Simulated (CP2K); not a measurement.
# NEXAFS of vinylacetylene from linear-response TDDFT, part 2 of 2

Wanted: line positions and strengths at the C K edge of vinylacetylene.

CP2K 2026.2; core excitations of vinylacetylene by linear-response TDDFT with core-valence separation.

So far. Step 2 (Relaxing the start structure): The optimisation converged. Bond lengths (Å): C1–C2 1.346, C2–C3 1.420, C3–C4 1.216, C–H 1.069 to 1.094.

**4. GW2X correction, C K edge**

Level of this step: core excitations by linear-response TDDFT with core-valence separation, all-electron GAPW, PBEh(45%), GW2X correction of the core level (CP2K).

Changed: GW2X switched on. The orbitals of the earlier run with this functional and basis are copied in, so most of the SCF is skipped.

The input, run.inp:

```
&GLOBAL
  PROJECT mol
  RUN_TYPE ENERGY
  PRINT_LEVEL LOW
  PREFERRED_DIAG_LIBRARY SCALAPACK
&END GLOBAL
&FORCE_EVAL
  &DFT
    BASIS_SET_FILE_NAME EMSL_BASIS_SETS
    POTENTIAL_FILE_NAME POTENTIAL
    AUTO_BASIS RI_XAS MEDIUM
    CHARGE 0
    &MGRID
      CUTOFF 300
      REL_CUTOFF 50
      NGRIDS 5
    &END MGRID
    &QS
      METHOD GAPW
    &END QS
    &POISSON
      PERIODIC NONE
      PSOLVER WAVELET
    &END POISSON
    &SCF
      SCF_GUESS RESTART
      EPS_SCF 1.0E-07
      MAX_SCF 60
    &END SCF
    &XC
      &XC_FUNCTIONAL
        &HYB_GGA_XC_PBEH
          _BETA 0.45
        &END HYB_GGA_XC_PBEH
      &END XC_FUNCTIONAL
      &HF
        FRACTION 0.45
        &MEMORY
          MAX_MEMORY 3600
        &END MEMORY
      &END HF
    &END XC
    &XAS_TDP
      &DONOR_STATES
        DEFINE_EXCITED BY_INDEX
        ATOM_LIST 1 2 3 4
        STATE_TYPES 1s 1s 1s 1s
        N_SEARCH 4
        LOCALIZE
      &END DONOR_STATES
      TAMM_DANCOFF T
      N_EXCITED 30
      GRID C 150 200
      &KERNEL
        RI_REGION 3
        &XC_FUNCTIONAL
          &HYB_GGA_XC_PBEH
            _BETA 0.45
          &END HYB_GGA_XC_PBEH
        &END XC_FUNCTIONAL
        &EXACT_EXCHANGE
          FRACTION 0.45
        &END EXACT_EXCHANGE
      &END KERNEL
      &GW2X
      &END GW2X
    &END XAS_TDP
    &LOCALIZE
    &END LOCALIZE
  &END DFT
  &SUBSYS
    &CELL
      ABC 14 14 14
      PERIODIC NONE
    &END CELL
    &TOPOLOGY
      &CENTER_COORDINATES
      &END CENTER_COORDINATES
    &END TOPOLOGY
    &COORD
      C    -1.154064    0.754485    0.556927
      C    -0.589883   -0.326117   -0.013195
      C     0.786504   -0.431125   -0.345657
      C     1.959227   -0.553948   -0.643095
      H    -0.568656    1.640135    0.801298
      H    -2.218229    0.768608    0.786224
      H    -1.208161   -1.197610   -0.245656
      H     2.993262   -0.654428   -0.896847
    &END COORD
    &KIND C
      BASIS_SET aug-cc-pVDZ
      POTENTIAL ALL
    &END KIND
    &KIND H
      BASIS_SET aug-cc-pVDZ
      POTENTIAL ALL
    &END KIND
  &END SUBSYS
&END FORCE_EVAL
```

Command:

```sh
OMP_NUM_THREADS=2 cp2k.psmp -i run.inp -o run.out
```

Numbers of over 12 decimals in the logs are rounded to 6 here.

The log of the run:

```text
 [... SCF ...]
 Total energy:                                              -154.566889
 [...]
  # Start of calculations for donor state of type 1s for atom   2 of kind C
    The following localized MO(s) have been associated with the donor state(s)
    based on the overlap with the components of a minimal STO basis:
                                             Spin   MO index     overlap(sum)
                                                1          1          0.98592
    The next best overlap for spin 1 is 0.00000 for MO with index    1
    Mulliken population analysis retricted to the associated MO(s) yields:
                                                  Spin  MO index     charge
                                                     1         1      0.985
    - GW2X correction for donor MO with spin  1 and MO index    1:
                             iteration                convergence (eV)
                                     1                       11.177048
                                     2                        1.872237
                                     3                        0.021659
                                     4                        0.000003
      Final GW2X shift for this donor MO (eV):   6.028537
    Calculations done:
    First singlet XAS excitation energy (eV):                287.318566
    Ionization potentials for XPS (GW2X):                    292.875233
  # Start of calculations for donor state of type 1s for atom   3 of kind C
    The following localized MO(s) have been associated with the donor state(s)
    based on the overlap with the components of a minimal STO basis:
                                             Spin   MO index     overlap(sum)
                                                1          3          0.98531
    The next best overlap for spin 1 is 0.00000 for MO with index    1
    Mulliken population analysis retricted to the associated MO(s) yields:
                                                  Spin  MO index     charge
                                                     1         3      0.984
    - GW2X correction for donor MO with spin  1 and MO index    3:
                             iteration                convergence (eV)
[...]
Final GW2X shift for this donor MO (eV):   5.957173
    Calculations done:
    First singlet XAS excitation energy (eV):                287.674002
    Ionization potentials for XPS (GW2X):                    292.280108
  # Computing the RI 3-center Exchange integrals for batch    2(/   2) of 2 atoms of kind: C
  # Start of calculations for donor state of type 1s for atom   1 of kind C
    The following localized MO(s) have been associated with the donor state(s)
    based on the overlap with the components of a minimal STO basis:
                                             Spin   MO index     overlap(sum)
                                                1          2          0.98792
    The next best overlap for spin 1 is 0.00000 for MO with index    1
    Mulliken population analysis retricted to the associated MO(s) yields:
                                                  Spin  MO index     charge
                                                     1         2      0.987
    - GW2X correction for donor MO with spin  1 and MO index    2:
                             iteration                convergence (eV)
[...]
Final GW2X shift for this donor MO (eV):   5.940777
    Calculations done:
    First singlet XAS excitation energy (eV):                286.490171
    Ionization potentials for XPS (GW2X):                    292.343954
  # Start of calculations for donor state of type 1s for atom   4 of kind C
    The following localized MO(s) have been associated with the donor state(s)
    based on the overlap with the components of a minimal STO basis:
                                             Spin   MO index     overlap(sum)
                                                1          4          0.98409
    The next best overlap for spin 1 is 0.00000 for MO with index    1
    Mulliken population analysis retricted to the associated MO(s) yields:
                                                  Spin  MO index     charge
                                                     1         4      0.983
    - GW2X correction for donor MO with spin  1 and MO index    4:
                             iteration                convergence (eV)
[...]
3                        0.041573
                                     4                        0.000011
      Final GW2X shift for this donor MO (eV):   5.921875
    Calculations done:
    First singlet XAS excitation energy (eV):                287.287232
    Ionization potentials for XPS (GW2X):                    292.037621
  !===========================================================================!
  !     End of TDDFPT driven X-rays absorption spectroscopy calculations      !
  !===========================================================================!
 ENERGY| Total FORCE_EVAL ( QS ) energy [hartree]           -153.715982
```

The job ended after 25 s (2 threads of Arm Neoverse V1, shared host; peak memory 1.6 GiB).

The closing ENERGY line (-153.716 Ha) differs from the SCF total energy (-154.567 Ha); it is printed after the GW2X step and isn't used here.

Against PBEh(45%) in aug-cc-pVDZ, the leading lines move by +5.94 eV (C1, to 286.49), +6.03 eV (C2, to 287.32), +5.95 eV (C3, to 287.67) and +5.92 eV (C4, to 287.29).

| atom | GW2X shift (eV) | core ionisation energy (eV) | leading line (eV) | term value (eV) |
| --- | --- | --- | --- | --- |
| C1 | 5.94 | 292.34 | 286.49 | 5.85 |
| C2 | 6.03 | 292.88 | 287.32 | 5.56 |
| C3 | 5.96 | 292.28 | 287.67 | 4.61 |
| C4 | 5.92 | 292.04 | 287.29 | 4.75 |

**5. Another functional, C K edge**

Changed: functional from PBEh(45%) to PBEh(60%).

The input, run.inp:

```
&GLOBAL
  PROJECT mol
  RUN_TYPE ENERGY
  PRINT_LEVEL LOW
  PREFERRED_DIAG_LIBRARY SCALAPACK
&END GLOBAL
&FORCE_EVAL
  &DFT
    BASIS_SET_FILE_NAME EMSL_BASIS_SETS
    POTENTIAL_FILE_NAME POTENTIAL
    AUTO_BASIS RI_XAS MEDIUM
    CHARGE 0
    &MGRID
      CUTOFF 300
      REL_CUTOFF 50
      NGRIDS 5
    &END MGRID
    &QS
      METHOD GAPW
    &END QS
    &POISSON
      PERIODIC NONE
      PSOLVER WAVELET
    &END POISSON
    &SCF
      SCF_GUESS ATOMIC
      EPS_SCF 1.0E-07
      MAX_SCF 60
    &END SCF
    &XC
      &XC_FUNCTIONAL
        &HYB_GGA_XC_PBEH
          _BETA 0.60
        &END HYB_GGA_XC_PBEH
      &END XC_FUNCTIONAL
      &HF
        FRACTION 0.6
        &MEMORY
          MAX_MEMORY 3600
        &END MEMORY
      &END HF
    &END XC
    &XAS_TDP
      &DONOR_STATES
        DEFINE_EXCITED BY_INDEX
        ATOM_LIST 1 2 3 4
        STATE_TYPES 1s 1s 1s 1s
        N_SEARCH 4
        LOCALIZE
      &END DONOR_STATES
      TAMM_DANCOFF T
      N_EXCITED 30
      GRID C 150 200
      &KERNEL
        RI_REGION 3
        &XC_FUNCTIONAL
          &HYB_GGA_XC_PBEH
            _BETA 0.60
          &END HYB_GGA_XC_PBEH
        &END XC_FUNCTIONAL
        &EXACT_EXCHANGE
          FRACTION 0.6
        &END EXACT_EXCHANGE
      &END KERNEL
    &END XAS_TDP
    &LOCALIZE
    &END LOCALIZE
  &END DFT
  &SUBSYS
    &CELL
      ABC 14 14 14
      PERIODIC NONE
    &END CELL
    &TOPOLOGY
      &CENTER_COORDINATES
      &END CENTER_COORDINATES
    &END TOPOLOGY
    &COORD
      C    -1.154064    0.754485    0.556927
      C    -0.589883   -0.326117   -0.013195
      C     0.786504   -0.431125   -0.345657
      C     1.959227   -0.553948   -0.643095
      H    -0.568656    1.640135    0.801298
      H    -2.218229    0.768608    0.786224
      H    -1.208161   -1.197610   -0.245656
      H     2.993262   -0.654428   -0.896847
    &END COORD
    &KIND C
      BASIS_SET aug-cc-pVDZ
      POTENTIAL ALL
    &END KIND
    &KIND H
      BASIS_SET aug-cc-pVDZ
      POTENTIAL ALL
    &END KIND
  &END SUBSYS
&END FORCE_EVAL
```

The log of the run:

```text
 [... SCF ...]
 Total energy:                                              -154.578742
 [...]
  # Start of calculations for donor state of type 1s for atom   2 of kind C
    The following localized MO(s) have been associated with the donor state(s)
    based on the overlap with the components of a minimal STO basis:
                                             Spin   MO index     overlap(sum)
                                                1          1          0.98799
[...]
Mulliken population analysis retricted to the associated MO(s) yields:
                                                  Spin  MO index     charge
                                                     1         4      0.986
    Calculations done:
    First singlet XAS excitation energy (eV):                285.550300
  !===========================================================================!
  !     End of TDDFPT driven X-rays absorption spectroscopy calculations      !
  !===========================================================================!
 ENERGY| Total FORCE_EVAL ( QS ) energy [hartree]           -154.578742
```

Run time: 72 s. Hardware: 2 threads; peak memory 1.6 GiB; 2 min of CPU time.

Against PBEh(45%) in aug-cc-pVDZ, the leading lines move by +3.95 eV (C1, to 284.50), +4.03 eV (C2, to 285.32), +4.27 eV (C3, to 285.99) and +4.18 eV (C4, to 285.55); the strength of C1's goes from 0.0515 to 0.0597. The next line of C1 over the strength cut lies 4.65 eV higher, against 3.83.

**6. Another basis, C K edge**

Changed: basis from aug-cc-pVDZ to 6-31G*.

The input, run.inp:

```
&GLOBAL
  PROJECT mol
  RUN_TYPE ENERGY
  PRINT_LEVEL LOW
  PREFERRED_DIAG_LIBRARY SCALAPACK
&END GLOBAL
&FORCE_EVAL
  &DFT
    BASIS_SET_FILE_NAME EMSL_BASIS_SETS
    POTENTIAL_FILE_NAME POTENTIAL
    AUTO_BASIS RI_XAS MEDIUM
    CHARGE 0
    &MGRID
      CUTOFF 300
      REL_CUTOFF 50
      NGRIDS 5
    &END MGRID
    &QS
      METHOD GAPW
    &END QS
    &POISSON
      PERIODIC NONE
      PSOLVER WAVELET
    &END POISSON
    &SCF
      SCF_GUESS ATOMIC
      EPS_SCF 1.0E-07
      MAX_SCF 60
    &END SCF
    &XC
      &XC_FUNCTIONAL
        &HYB_GGA_XC_PBEH
          _BETA 0.45
        &END HYB_GGA_XC_PBEH
      &END XC_FUNCTIONAL
      &HF
        FRACTION 0.45
        &MEMORY
          MAX_MEMORY 3600
        &END MEMORY
      &END HF
    &END XC
    &XAS_TDP
      &DONOR_STATES
        DEFINE_EXCITED BY_INDEX
        ATOM_LIST 1 2 3 4
        STATE_TYPES 1s 1s 1s 1s
        N_SEARCH 4
        LOCALIZE
      &END DONOR_STATES
      TAMM_DANCOFF T
      N_EXCITED 30
      GRID C 150 200
      &KERNEL
        RI_REGION 3
        &XC_FUNCTIONAL
          &HYB_GGA_XC_PBEH
            _BETA 0.45
          &END HYB_GGA_XC_PBEH
        &END XC_FUNCTIONAL
        &EXACT_EXCHANGE
          FRACTION 0.45
        &END EXACT_EXCHANGE
      &END KERNEL
    &END XAS_TDP
    &LOCALIZE
    &END LOCALIZE
  &END DFT
  &SUBSYS
    &CELL
      ABC 14 14 14
      PERIODIC NONE
    &END CELL
    &TOPOLOGY
      &CENTER_COORDINATES
      &END CENTER_COORDINATES
    &END TOPOLOGY
    &COORD
      C    -1.154064    0.754485    0.556927
      C    -0.589883   -0.326117   -0.013195
      C     0.786504   -0.431125   -0.345657
      C     1.959227   -0.553948   -0.643095
      H    -0.568656    1.640135    0.801298
      H    -2.218229    0.768608    0.786224
      H    -1.208161   -1.197610   -0.245656
      H     2.993262   -0.654428   -0.896847
    &END COORD
    &KIND C
      BASIS_SET 6-31G*
      POTENTIAL ALL
    &END KIND
    &KIND H
      BASIS_SET 6-31G*
      POTENTIAL ALL
    &END KIND
  &END SUBSYS
&END FORCE_EVAL
```

The log of the run:

```text
 [... SCF ...]
 Total energy:                                              -154.544454
 [...]
  # Start of calculations for donor state of type 1s for atom   2 of kind C
    The following localized MO(s) have been associated with the donor state(s)
    based on the overlap with the components of a minimal STO basis:
                                             Spin   MO index     overlap(sum)
                                                1          1          0.99771
[...]
Mulliken population analysis retricted to the associated MO(s) yields:
                                                  Spin  MO index     charge
                                                     1         4      0.998
    Calculations done:
    First singlet XAS excitation energy (eV):                281.377899
  !===========================================================================!
  !     End of TDDFPT driven X-rays absorption spectroscopy calculations      !
  !===========================================================================!
 ENERGY| Total FORCE_EVAL ( QS ) energy [hartree]           -154.544454
```

Elapsed: 44 s, on 2 threads; peak memory 1.4 GiB; 68 s of CPU time.

Against PBEh(45%) in aug-cc-pVDZ, the leading lines move by -0.04 eV (C1, to 280.51), +0.02 eV (C2, to 281.31), +0.03 eV (C3, to 281.75) and +0.01 eV (C4, to 281.38). The next line of C1 over the strength cut lies 4.94 eV higher, against 3.83.

| atom | energy (eV) | states | strength, one atom |
| --- | --- | --- | --- |
| C1 (bonded to C and 2 H) | 280.51 | 1 | 0.0512 |
|  | 285.45 | 1 | 0.0069 |
|  | 286.14 | 1 | 0.0344 |
|  | 286.74 | 1 | 0.0261 |
| C2 (bonded to 2 C and H) | 281.31 | 1 | 0.0436 |
|  | 285.11 | 1 | 0.0068 |
|  | 286.90 | 1 | 0.0264 |
|  | 286.92 | 1 | 0.0176 |
| C3 (bonded to 2 C) | 281.75 | 1 | 0.0270 |
|  | 282.27 | 1 | 0.0515 |
|  | 285.34 | 1 | 0.0351 |
|  | 288.01 | 1 | 0.0057 |
| C4 (bonded to C and H) | 281.38 | 1 | 0.0425 |
|  | 282.21 | 1 | 0.0483 |
|  | 285.49 | 1 | 0.0161 |
|  | 286.67 | 1 | 0.0070 |

**7. Full TDDFT, C K edge**

Changed: the Tamm–Dancoff approximation dropped. The orbitals of the earlier run with this functional and basis are copied in, so most of the SCF is skipped.

The input, run.inp:

```
&GLOBAL
  PROJECT mol
  RUN_TYPE ENERGY
  PRINT_LEVEL LOW
  PREFERRED_DIAG_LIBRARY SCALAPACK
&END GLOBAL
&FORCE_EVAL
  &DFT
    BASIS_SET_FILE_NAME EMSL_BASIS_SETS
    POTENTIAL_FILE_NAME POTENTIAL
    AUTO_BASIS RI_XAS MEDIUM
    CHARGE 0
    &MGRID
      CUTOFF 300
      REL_CUTOFF 50
      NGRIDS 5
    &END MGRID
    &QS
      METHOD GAPW
    &END QS
    &POISSON
      PERIODIC NONE
      PSOLVER WAVELET
    &END POISSON
    &SCF
      SCF_GUESS RESTART
      EPS_SCF 1.0E-07
      MAX_SCF 60
    &END SCF
    &XC
      &XC_FUNCTIONAL
        &HYB_GGA_XC_PBEH
          _BETA 0.45
        &END HYB_GGA_XC_PBEH
      &END XC_FUNCTIONAL
      &HF
        FRACTION 0.45
        &MEMORY
          MAX_MEMORY 3600
        &END MEMORY
      &END HF
    &END XC
    &XAS_TDP
      &DONOR_STATES
        DEFINE_EXCITED BY_INDEX
        ATOM_LIST 1 2 3 4
        STATE_TYPES 1s 1s 1s 1s
        N_SEARCH 4
        LOCALIZE
      &END DONOR_STATES
      TAMM_DANCOFF F
      N_EXCITED 30
      GRID C 150 200
      &KERNEL
        RI_REGION 3
        &XC_FUNCTIONAL
          &HYB_GGA_XC_PBEH
            _BETA 0.45
          &END HYB_GGA_XC_PBEH
        &END XC_FUNCTIONAL
        &EXACT_EXCHANGE
          FRACTION 0.45
        &END EXACT_EXCHANGE
      &END KERNEL
    &END XAS_TDP
    &LOCALIZE
    &END LOCALIZE
  &END DFT
  &SUBSYS
    &CELL
      ABC 14 14 14
      PERIODIC NONE
    &END CELL
    &TOPOLOGY
      &CENTER_COORDINATES
      &END CENTER_COORDINATES
    &END TOPOLOGY
    &COORD
      C    -1.154064    0.754485    0.556927
      C    -0.589883   -0.326117   -0.013195
      C     0.786504   -0.431125   -0.345657
      C     1.959227   -0.553948   -0.643095
      H    -0.568656    1.640135    0.801298
      H    -2.218229    0.768608    0.786224
      H    -1.208161   -1.197610   -0.245656
      H     2.993262   -0.654428   -0.896847
    &END COORD
    &KIND C
      BASIS_SET aug-cc-pVDZ
      POTENTIAL ALL
    &END KIND
    &KIND H
      BASIS_SET aug-cc-pVDZ
      POTENTIAL ALL
    &END KIND
  &END SUBSYS
&END FORCE_EVAL
```

The log of the run:

```text
 [... SCF ...]
 Total energy:                                              -154.566889
 [...]
  # Start of calculations for donor state of type 1s for atom   2 of kind C
    The following localized MO(s) have been associated with the donor state(s)
    based on the overlap with the components of a minimal STO basis:
                                             Spin   MO index     overlap(sum)
                                                1          1          0.98592
[...]
Mulliken population analysis retricted to the associated MO(s) yields:
                                                  Spin  MO index     charge
                                                     1         4      0.983
    Calculations done:
    First singlet XAS excitation energy (eV):                281.364686
  !===========================================================================!
  !     End of TDDFPT driven X-rays absorption spectroscopy calculations      !
  !===========================================================================!
 ENERGY| Total FORCE_EVAL ( QS ) energy [hartree]           -154.566889
```

Wall time 23 s (2 threads); peak memory 1.6 GiB; 40 s of CPU time.

Against PBEh(45%) in aug-cc-pVDZ, the leading lines stay where they were.

**8. The C K edge level by level**

| level | exact exchange (%) | C1 (eV) | C2 (eV) | C3 (eV) | C4 (eV) |
| --- | --- | --- | --- | --- | --- |
| PBEh(45%) | 45 | 280.55 | 281.29 | 281.72 | 281.37 |
| PBEh(60%) | 60 | 284.50 | 285.32 | 285.99 | 285.55 |
| PBEh(45%) + GW2X | 45 | 286.49 | 287.32 | 287.67 | 287.29 |

Leading lines.

**9. Outcome**

| Quantity | Value |
| --- | --- |
| C 1s ionisation energy, PBEh(45%) + GW2X | C1 292.34, C2 292.88, C3 292.28 and C4 292.04 eV |
| C K edge, leading lines, PBEh(45%) + GW2X | C1 286.49 eV, C2 287.32 eV, C3 287.67 eV and C4 287.29 eV |

**Reading.** At the C K edge the leading line of C1 moves from 280.6 eV (PBEh(45%)) to 284.5 eV (PBEh(60%)); with GW2X it lies at 286.5 eV (PBEh(45%)). At PBEh(45%) + GW2X the leading lines run from C1 (bonded to C and 2 H) to C3 (bonded to 2 C) over 1.18 eV. Lines are vertical, at one geometry, with no vibrational structure. GW2X ionisation energies and lines can be off by 1 to 2 eV either way, and a good line position may hide errors that cancel. These values hold no scalar relativity, about 0.1 eV for C 1s. Rydberg lines, and the discretised continuum above threshold, depend on the basis and the box.

[Banner, clock and machine lines of the logs are left out without a mark of their own.]

[Logs are printed without paths, hosts, clocks, repeated set-up lines and the standing remarks that a program may print on its own settings, such as how far it seeks lower states.]

[Hosts, paths, dates, database ids (printed as entryN), source tags and the programs' standing remarks are cut or masked in the printed files.]
